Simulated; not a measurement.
# Where V_Y (site 2) puts its levels in the gap of Y4S3N2 (C2/m)

Wanted: the transition levels of a vacancy in Y4S3N2 (C2/m), from a cell of 54 host atoms with 1 Y taken out.

Program: an electronic-structure code. Level of theory: place-levels on PBEsol runs: charge-transition levels and formation energies with image-charge correction and potential alignment at the atomic sites. Results are calculated unless marked as measured.

**1. The structure**

The cell holds 53 atoms: 23 Y, 18 S and 12 N. Cell: a = 12.778 Å, b = 11.374 Å, c = 9.763 Å, α = 90.0°, β = 128.5°, γ = 90.0°. It derives from Y4S3N2 (space group C2/m). Nearest the centre at fractional (0.436, 0.667, 0.144): N51 at 2.13 Å, S31 at 2.70 Å, S48 at 2.70 Å, S28 at 2.77 Å, S45 at 2.77 Å, S46 at 2.98 Å, Y22 at 3.61 Å, Y40 at 3.61 Å.

Coordinates:

```xyz
53
Lattice="12.7781 0.0000 -0.0248 0.0000 11.3745 0.0000 -6.0606 0.0000 7.6537" Properties=species:S:1:pos:R:3 pbc="T T T"
Y    -0.6153    1.8957    4.9602
Y     5.7738    0.0000    4.9478
Y     0.9438    0.0000    2.6811
Y     7.3328    1.8957    2.6687
Y     4.6955    0.0000    1.0893
Y    11.0845    1.8957    1.0769
Y    -4.3670    1.8957    6.5520
Y     2.0220    0.0000    6.5396
S     0.0000    0.0000    0.0000
S     6.3891    1.8957   -0.0124
S    -2.5264    0.0000    5.9982
S     3.8626    1.8957    5.9858
S     2.8549    1.8957    1.6431
S     9.2440    0.0000    1.6307
N    -0.3467    1.8957    2.7567
N     6.0423    0.0000    2.7443
N     0.6752    0.0000    4.8846
N     7.0643    1.8957    4.8722
Y    -0.6153    5.6872    4.9602
Y     5.7738    3.7915    4.9478
Y     0.9438    3.7915    2.6811
Y     7.3328    5.6872    2.6687
Y     4.6955    3.7915    1.0893
Y    11.0845    5.6872    1.0769
Y    -4.3670    5.6872    6.5520
Y     2.0220    3.7915    6.5396
S     0.0000    3.7915    0.0000
S     6.3891    5.6872   -0.0124
S    -2.5264    3.7915    5.9982
S     3.8626    5.6872    5.9858
S     2.8549    5.6872    1.6431
S     9.2440    3.7915    1.6307
N    -0.3467    5.6872    2.7567
N     6.0423    3.7915    2.7443
N     0.6752    3.7915    4.8846
N     7.0643    5.6872    4.8722
Y    -0.6153    9.4787    4.9602
Y     5.7738    7.5830    4.9478
Y     0.9438    7.5830    2.6811
Y     7.3328    9.4787    2.6687
Y    11.0845    9.4787    1.0769
Y    -4.3670    9.4787    6.5520
Y     2.0220    7.5830    6.5396
S     0.0000    7.5830    0.0000
S     6.3891    9.4787   -0.0124
S    -2.5264    7.5830    5.9982
S     3.8626    9.4787    5.9858
S     2.8549    9.4787    1.6431
S     9.2440    7.5830    1.6307
N    -0.3467    9.4787    2.7567
N     6.0423    7.5830    2.7443
N     0.6752    7.5830    4.8846
N     7.0643    9.4787    4.8722
```

Screening for the image-charge correction: ε∞ = (6.75, 7.00, 6.49), ε0 = principal values (12.97, 15.04, 17.01), from a response run on this crystal (DFPT, PBEsol) at that run's own cell.

The cell's shortest repeat is 9.8 Å.

**2. What was run first**

Levels follow from differences of total energies between charge states, each relaxed by itself.

Each atom starts 0.05 Å or so off its site in a random direction: a symmetric start keeps its symmetry, and would miss off-centre moves and Jahn–Teller distortions. Forces are taken at one point at (¼, ¼, ¼). The cell holds 3 electrons more than the neutral one, with a uniform background that keeps it neutral on the whole.

The sampling was tested on the host first: at the k-points planned (1x1x1 shifted 0.25 0.25 0.25) its energy lies 0.005 eV an atom from the dense-mesh value, under the bound of 0.02 eV set for this test; that bounds the host's error, not the defect's.

One state's input; the others differ in charge, spin, start and seed, and in occupations where the table says so.

qm3.relax/input.yaml

```yaml
crystal:
  lattice:
    - [12.7781342, 0.0, -0.02476512]
    - [0.0, 3.79148885, 0.0]
    - [-6.06062452, 0.0, 7.65368019]
  atoms:
    - { symbol: "Y", position: [0.25962613, 0.5, 0.64891759] }
    - { symbol: "Y", position: [0.75962613, 0.0, 0.64891759] }
    - { symbol: "Y", position: [0.24037387, 0.0, 0.35108241] }
    - { symbol: "Y", position: [0.74037387, 0.5, 0.35108241] }
    - { symbol: "Y", position: [0.43563346, 0.0, 0.14373379] }
    - { symbol: "Y", position: [0.93563346, 0.5, 0.14373379] }
    - { symbol: "Y", position: [0.06436654, 0.5, 0.85626621] }
    - { symbol: "Y", position: [0.56436654, 0.0, 0.85626621] }
    - { symbol: S, position: [0.0, 0.0, 0.0] }
    - { symbol: S, position: [0.5, 0.5, 0.0] }
    - { symbol: S, position: [0.17425596, 0.0, 0.78426089] }
    - { symbol: S, position: [0.67425596, 0.5, 0.78426089] }
    - { symbol: S, position: [0.32574404, 0.5, 0.21573911] }
    - { symbol: S, position: [0.82574404, 0.0, 0.21573911] }
    - { symbol: "N", position: [0.14391518, 0.5, 0.36064226] }
    - { symbol: "N", position: [0.64391518, 0.0, 0.36064226] }
    - { symbol: "N", position: [0.35608482, 0.0, 0.63935774] }
    - { symbol: "N", position: [0.85608482, 0.5, 0.63935774] }
  supercell: [1, 3, 1]
  defects: [{ vacancy: 40 }]
total_charge: -3
basis:
  ecutwfc: 420
  xc_grid: 2
hamiltonian:
  xc: pbesol
kpoints:
  mp_grid: { grid: [1, 1, 1], shift: [0.25, 0.25, 0.25] }
scf:
  occupations: { method: fixed }
  max_iter: 60
output:
  forces: true
  charged_corrections:
    epsilon: [6.75, 7.0, 6.49]
    static_epsilon: [[14.06, 0.0, 1.03], [0.0, 17.01, 0.0], [1.03, 0.0, 13.95]]
relax:
  f_tol: 0.02
  max_steps: 80
  random_displacement: { amplitude: 0.05, seed: 5411 }
checkpoint:
  write: "../qm3.relax.run"
  compress: false
  write_wavefunctions: true
  write_every: 100000
```

Command:

```console
$ dft run input.yaml --threads 8 --pin off --max-ram 14131MiB --backend cpu --events-out ev --progress --plain --runs-dir out
```

The relaxed structure is kept and the sampling changed to a 2×2×2 shifted mesh.

The run of this state that the levels use, under PBEsol:

qm3.point/input.yaml

```yaml
crystal:
  checkpoint: "../qm3.relax.run"
  host: checkpoint
total_charge: -3
basis:
  ecutwfc: 420
  xc_grid: 2
hamiltonian:
  xc: pbesol
kpoints:
  mp_grid: { grid: [2, 2, 2], shift: [0.5, 0.5, 0.5] }
scf:
  occupations: { method: fermi_dirac, width: 0.01 }
  max_iter: 60
output:
  forces: true
  eigenvalues: true
  charged_corrections:
    epsilon: [6.75, 7.0, 6.49]
    static_epsilon: [[14.06, 0.0, 1.03], [0.0, 17.01, 0.0], [1.03, 0.0, 13.95]]
    defect_position: [0.435633, 0.666667, 0.143734]
  eigenstates: { localisation: true }
  populations: true
  band_densities: [{ bands: [v1, v1] }, { bands: [c1, c1] }]
  write_density: true
  write_potential: true
  volumetric_format: npy
  elf: true
checkpoint:
  read: "../qm3.relax.run"
  write: "../qm3.point.run"
  compress: false
  write_wavefunctions: false
  write_every: 100000
```

Relaxations under PBEsol at one point at (¼, ¼, ¼); times on 8 threads of Arm Neoverse V1, shared host:

```csv
charge,moment (μB),occupations,outcome,steps,largest displacement against the far atoms (Å),time
−3,0,fixed,converged,6,0.42,47 s
−2,1,fixed,converged,6,0.43,1.9 min
−1,0,fixed,converged,6,0.44,52 s
−1,2,fixed,converged,7,0.45,2.2 min
0,1,fixed,converged,8,0.47,3.4 min
0,3,fixed,converged,7,0.46,2.6 min
+1,0,fixed,not converged,-,-,27 s
+1,0,fermi-dirac,converged,7,0.48,63 s
+1,2,fixed,converged,8,0.48,3.4 min
```

Single points under PBEsol at a 2×2×2 shifted mesh; times on 8 threads of Arm Neoverse V1, shared host:

| charge | moment (μB) | occupations | outcome | time |
| --- | --- | --- | --- | --- |
| −3 | 0 | fermi-dirac | converged | 53 s |
| −2 | 1 | fermi-dirac | converged | 2.3 min |
| −1 | 0 | fermi-dirac | converged | 58 s |
| −1 | 2 | fermi-dirac | converged | 2.7 min |
| 0 | 1 | fermi-dirac | converged | 3.1 min |
| 0 | 3 | fermi-dirac | converged | 2.7 min |
| +1 | 0 | fermi-dirac | converged | 65 s |
| +1 | 2 | fermi-dirac | converged | 2.5 min |

Distances (Å) from the ideal centre to the nearest atoms after relaxation with PBEsol:

```
charge  moment (μB)      1.      2.      3.      4.      5.      6.
    −3            0  N 2.39  S 2.78  S 2.78  S 2.83  S 2.83  S 3.40
    −2            1  N 2.37  S 2.77  S 2.77  S 2.80  S 2.80  S 3.40
    −1            0  N 2.41  S 2.77  S 2.78  S 2.78  S 2.79  S 3.41
    −1            2  N 2.36  S 2.76  S 2.76  S 2.80  S 2.81  S 3.43
     0            1  N 2.37  S 2.75  S 2.75  S 2.81  S 2.81  S 3.45
     0            3  N 2.45  S 2.73  S 2.74  S 2.80  S 2.80  S 3.44
    +1            0  N 2.49  S 2.74  S 2.75  S 2.79  S 2.80  S 3.46
    +1            2  N 2.46  S 2.73  S 2.75  S 2.79  S 2.80  S 3.45
```

(Part 1 of 3 ends here.)

[Logs are printed without paths, hosts, clocks, repeated set-up lines and the standing remarks that a program may print on its own settings, such as how far it seeks lower states.]

[Hosts, paths, dates, database ids (printed as entryN), source tags and the programs' standing remarks are cut or masked in the printed files.]

[Where a table of states has a column of steps, it counts the stored structures, which are thinned; the runs took as many ionic steps or more.]

[A defect's name tells the site on which it was built; relaxed atoms can leave that site.]

[For some hosts the program warned that the k-mesh of the response run may be too coarse for force constants and the static dielectric constant; such warnings are not shown here.]
